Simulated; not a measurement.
# Effective band structure of Cs3NaMg4F12 (Cs on 75 % of the Na sites, one arrangement), part 2 of 3

How much of the parent's band structure survives the second element in Cs3NaMg4F12 (Cs on 75 % of the Na sites, one arrangement)? Spin–orbit coupling is left out of the bands unless a step names it.

DFT, PBEsol, plane-wave PAW, default files, scalar-relativistic (the session's first sound run).

So far: Starting point; Unfolding onto the small cell.

The structure was built from a prototype and need not be the compound's stable phase.

## (2) Unfolding onto the small cell (continued)

Simulated valence spectra by photon energy, shown to 13 eV, since a deeper line would dwarf them at some energies; the 100 % can be that line's tail at the edge; this run's widths, added to any smearing of the DOS itself: Gaussian 0.6 eV, Lorentzian 0.05 eV. Intensity against binding energy, zero at the valence-band maximum; values in % of the maximum within 13 eV:

```
binding energy (eV)  21.2 eV   60 eV  1486.7 eV  2984.3 eV  8047.8 eV
               -1.0    0.363   0.552      0.133     0.0657     0.0453
               -0.5     2.29    3.72      0.693      0.248      0.111
                0.0     27.6    45.5       7.94       2.50      0.831
                0.5     60.0    99.2       17.1       5.22       1.57
                1.0     46.7    77.2       13.5       4.19       1.35
                1.5     35.9    59.3       10.6       3.37       1.17
                2.0     22.1    36.2       6.61       2.20      0.823
                2.5     11.6    18.5       4.38       1.94       1.10
                3.0     10.4    14.0       5.42       3.46       2.74
                3.5     34.6    6.95       33.3       32.8       32.6
                4.0     95.9    9.72       96.0       96.0       96.0
                4.5     66.0    7.41       65.6       65.6       65.6
                5.0     8.25    1.06       8.15       8.13       8.12
                5.5    0.686   0.155      0.661      0.647      0.643
                6.0    0.307  0.0962      0.292      0.280      0.278
                6.5    0.189  0.0717      0.181      0.171      0.169
                7.0    0.131  0.0570      0.128      0.119      0.117
                7.5   0.0971  0.0470     0.0986     0.0899     0.0885
                8.0   0.0753  0.0399     0.0807     0.0723     0.0713
                8.5   0.0603  0.0345     0.0695     0.0612     0.0605
                9.0   0.0495  0.0304     0.0624     0.0541     0.0537
                9.5   0.0415  0.0273     0.0582     0.0497     0.0496
               10.0   0.0353  0.0248     0.0562     0.0473     0.0476
               10.5   0.0305  0.0229     0.0559     0.0466     0.0474
               11.0   0.0266  0.0214     0.0572     0.0474     0.0488
               11.5        -  0.0204     0.0603     0.0497     0.0520
               12.0        -  0.0197     0.0653     0.0538     0.0573
               12.5        -  0.0194     0.0728     0.0601     0.0655
```

Maxima picked by a test of local sharpness, so broad peaks and shoulders can be missing; peaks within 0.45 eV of a curve's cut are left out. Valence peaks, by row:

```
photon energy (eV)  binding energy (eV)  height (% of the maximum within 13 eV)  main shell  its share (%)
              21.2                4.111                                     100       Cs 5p           95.2
              21.2               0.5609                                   60.46        F 2p          99.63
                60                20.31                                   23.42       Na 2p          96.06
                60                19.41                                   32.85        F 2s          97.77
                60                4.161                                   10.41        F 2p          76.85
                60               0.5609                                     100        F 2p          99.93
              1487                19.41                                     274        F 2s          99.13
              1487                16.76                                   67.46       Cs 5s           97.1
              1487                4.111                                     100       Cs 5p          97.54
              1487               0.5609                                   17.23        F 2p          95.58
              2984                19.41                                   173.5        F 2s          98.81
              2984                16.76                                   76.45       Cs 5s          98.33
              2984                4.111                                     100       Cs 5p          98.88
              2984               0.5109                                   5.255        F 2p          86.68
              8048                19.41                                   109.9        F 2s          97.72
              8048                16.76                                   121.9       Cs 5s          99.26
              8048                4.111                                     100       Cs 5p           99.4
```

Shapes are the site's partial DOS without matrix elements, which overweights lines from ligand s bands. The intensity by emission energy less the core level's binding energy, zero at the valence-band maximum; read off at these points; values in % of the unpolarised maximum:

```
emission energy less the core level's binding energy (eV)  Mg L2,3     F K
                                                   -22.00  0.00291  0.0179
                                                   -21.50   0.0102  0.0190
                                                   -21.00    0.312  0.0213
                                                   -20.50     6.32  0.0270
                                                   -20.00     55.4  0.0366
                                                   -19.64     99.1  0.0510
                                                   -19.50     95.5  0.0553
                                                   -19.00     26.5  0.0462
                                                   -18.50     1.17  0.0312
                                                   -18.00   0.0232  0.0321
                                                   -17.50    0.453  0.0534
                                                   -17.00     3.44   0.131
                                                   -16.50     3.53   0.129
                                                   -16.00    0.482  0.0574
                                                   -15.50   0.0102  0.0414
                                                   -15.00  0.00112  0.0418
                                                   -14.50   8.8e-4  0.0443
                                                   -14.00   7.5e-4  0.0475
                                                   -13.50   6.7e-4  0.0513
                                                   -13.00   6.1e-4  0.0557
                                                   -12.50   5.8e-4  0.0608
                                                   -12.00   5.6e-4  0.0667
                                                   -11.50   5.6e-4  0.0736
                                                   -11.00   5.7e-4  0.0816
                                                   -10.50   6.0e-4  0.0911
                                                   -10.00   6.4e-4   0.102
                                                    -9.50   7.0e-4   0.116
                                                    -9.00   7.8e-4   0.133
                                                    -8.50   8.9e-4   0.154
                                                    -8.00  0.00105   0.180
                                                    -7.50  0.00128   0.215
                                                    -7.00  0.00162   0.263
                                                    -6.50  0.00215   0.333
                                                    -6.00  0.00357   0.449
                                                    -5.50   0.0739   0.752
                                                    -5.00     1.68    2.31
                                                    -4.50     9.67    6.57
                                                    -4.00     21.9    8.68
                                                    -3.50     49.8    9.79
                                                    -3.00     94.3    16.5
                                                    -2.94     96.4    17.5
                                                    -2.50     69.0    25.1
                                                    -2.00     21.0    43.5
                                                    -1.50     7.63    67.4
                                                    -1.00     4.04    88.9
                                                    -0.64     2.26    99.9
                                                    -0.50     1.69    97.8
                                                     0.00    0.341    55.3
                                                     0.50   0.0211    13.3
                                                     1.00  0.00192    3.16
```

Sums over each group's atoms; left-over states aren't shared out by site. Site centres, by row:

```
group  element  shell  occupied states  centre of occupied part (eV)  centre up to the window's top (eV)
  Mg1       Mg     3s            1.438                        -9.685                                4.29
  Cs5       Cs     5s            5.766                         -16.8                               -16.8
  Cs5       Cs     6s           0.7687                        -11.01                               4.419
  Cs5       Cs     5p            14.85                        -4.154                              -4.154
  Cs5       Cs     6p            2.976                         -0.73                             -0.2927
  Na8       Na     3s           0.2337                        -7.742                               6.278
  Na8       Na     2p            5.996                         -20.3                               -20.3
   F9        F     2s            23.21                        -19.27                              -18.48
   F9        F     2p            69.92                        -1.223                              -1.082
```

Window up to 10.8 eV. Shell moments, by row:

```
element  shell  occupied states an atom  centre of occupied part (eV)  rms width of occupied part (eV)  centre up to the window's top (eV)  rms width up to the window's top (eV)
     Cs     5s                    1.922                         -16.8                            0.343                               -16.8                                  0.343
     Cs     6s                   0.2562                        -11.01                            8.623                               4.419                                  9.517
     Cs     5p                    4.951                        -4.154                           0.8498                              -4.154                                 0.8498
     Cs     6p                    0.992                         -0.73                           0.6353                             -0.2927                                  2.081
      F     2s                    1.934                        -19.27                            1.489                              -18.48                                  4.823
      F     2p                    5.826                        -1.223                            1.082                              -1.082                                  1.611
     Mg     3s                   0.3595                        -9.685                            8.153                                4.29                                  9.178
     Mg    3p*                   0.1619                        -1.456                            1.576                                9.11                                  2.856
     Na     3s                   0.2337                        -7.742                            8.289                               6.278                                  6.346
     Na     2p                    5.996                         -20.3                           0.1103                               -20.3                                 0.1103
     Na    3p*                   0.1623                        -1.365                           0.9405                               9.114                                  2.819
```

Broadened DOS, unweighted empty DOS against E, zero at the valence-band maximum; read off at these points:

```
E (eV)  broadened DOS, unweighted empty DOS (states/eV/cell)
 -0.94                                                     0
 -0.64                                                     0
 -0.34                                                     0
 -0.04                                                     0
  0.26                                                     0
  0.56                                                     0
  0.86                                                     0
  1.16                                                     0
  1.46                                                     0
  1.76                                                     0
  2.06                                                     0
  2.36                                                     0
  2.66                                                     0
  2.96                                                     0
  3.26                                                     0
  3.56                                                     0
  3.86                                                     0
  4.16                                                     0
  4.46                                                     0
  4.76                                                     0
  5.06                                                     0
  5.36                                                2.6e-4
  5.66                                               0.00532
  5.96                                                0.0374
  6.26                                                 0.162
  6.56                                                 0.500
  6.86                                                 0.733
  7.16                                                  1.07
  7.46                                                  1.79
  7.76                                                  1.77
  8.06                                                  1.54
  8.36                                                  2.46
  8.66                                                  4.61
  8.96                                                  8.45
  9.26                                                  10.6
  9.36                                                  10.6
  9.56                                                  10.3
  9.86                                                  8.80
 10.16                                                  7.18
```

The spectra weight each projected shell by its atomic cross section (Dirac–Hartree–Slater) and angular factor, for linear light with the analyser at 0° from the polarisation. Broadening, on top of any smearing of the DOS itself: a Gaussian of 0.6 eV and a Lorentzian of 0.05 eV plus 0 times the binding energy (full widths), Fermi edge at 77 K. Curves are cut 10 eV under the photon energy, above any shell that the free atom's threshold puts out of reach, or at the lower edge of the window: 11.2 eV at 21.2 eV, 22.2 eV at 60 eV, 22.2 eV at 1486.7 eV, 22.2 eV at 2984.3 eV and 22.2 eV at 8047.8 eV. A star in tables and legends marks shells that hold the states left over by the projection (0.6 % of the filled ones), a stand-in for orbitals that the files don't project on. Dipole terms alone, which is rough above 3 keV; no background, satellites or final-state effects.

Share of each shell in the spectrum's area (%), by photon energy:

```
shell  21.2 eV  60 eV  1486.7 eV  2984.3 eV  8047.8 eV
Cs 5s      0.0    0.5       11.6       17.7       31.2
Cs 5p     46.5    1.0       24.7       33.3       36.7
 F 2s      0.0   11.0       52.9       44.4       30.4
 F 2p     53.3   80.4        7.6        2.8        0.6
Na 2p      0.0    7.0        2.5        1.0        0.2
```

Cross sections used, in Mb an electron:

```
shell  21.2 eV  60 eV  1486.7 eV  2984.3 eV  8047.8 eV
Cs 5s        -  0.069     0.0013     3.5e-4     5.1e-5
Cs 5p      4.1   0.10     0.0011     2.9e-4     2.8e-5
 F 2s        -   0.35     0.0014     2.2e-4     1.2e-5
 F 2p      2.0    1.1     1.3e-4     1.0e-5     2.1e-7
Na 2p        -    1.3     4.4e-4     3.8e-5     9.0e-7
```

States with weight above 0.08 nearest the zero at Γ of the zone, within the window kept, -3.8 to 9.1 eV (levels that the program groups as degenerate share a row):

```
E (eV)  weight, total
 -3.62           0.43
 -1.86           2.62
 -0.68           0.72
 -0.66           2.91
 -0.02           2.34
  6.22           0.88
  8.83           1.71
```

States with weight above 0.08 nearest the zero at X of the zone, within the window kept, -3.8 to 9.1 eV (levels that the program groups as degenerate share a row):

```
E (eV)  weight, total
 -2.00           0.99
 -1.38           0.33
 -1.14           0.67
 -0.94           0.69
 -0.88           0.66
 -0.81           0.33
 -0.62           0.99
 -0.58           0.97
 -0.42           1.00
 -0.26           0.42
```

States with weight above 0.08 nearest the zero at M of the zone, within the window kept, -3.8 to 9.1 eV (levels that the program groups as degenerate share a row):

```
E (eV)  weight, total
 -1.72           0.67
 -1.69           0.66
 -1.16           0.99
 -1.01           1.00
 -0.95           0.99
 -0.68           0.76
 -0.18           0.33
 -0.15           0.65
 -0.14           1.00
 -0.02           0.22
```

States with weight above 0.08 nearest the zero at R of the zone, within the window kept, -3.8 to 9.1 eV (levels that the program groups as degenerate share a row):

```
E (eV)  weight, total
 -3.57           0.99
 -1.11           1.97
 -0.94           0.92
 -0.26           1.73
 -0.15           2.90
  7.97           0.10
  9.07           2.76
```

The largest force component on a free atom is 0.000 eV/Å, so the atoms are at rest for these settings too.

The run (SCF, states at listed k-points, fields at the nuclei and DOS, PBEsol, Cs3NaMg4F12, 20 atoms, k-mesh 4×4×4, cutoff 420 eV) took 14 s on 4 threads of Intel Xeon Platinum 8488C (Sapphire Rapids), shared host.

(Part 2 of 3 ends here.)

[Logs are printed without paths, hosts, clocks, repeated set-up lines and the standing remarks that a program may print on its own settings, such as how far it seeks lower states.]

[Hosts, paths, dates, database ids (printed as entryN), source tags and the programs' standing remarks are cut or masked in the printed files.]

[Maps of the electrostatic potential energy from the program leave out the sawtooth potential of an applied field or a dipole correction, so their vacuum need not be flat; work functions include it.]
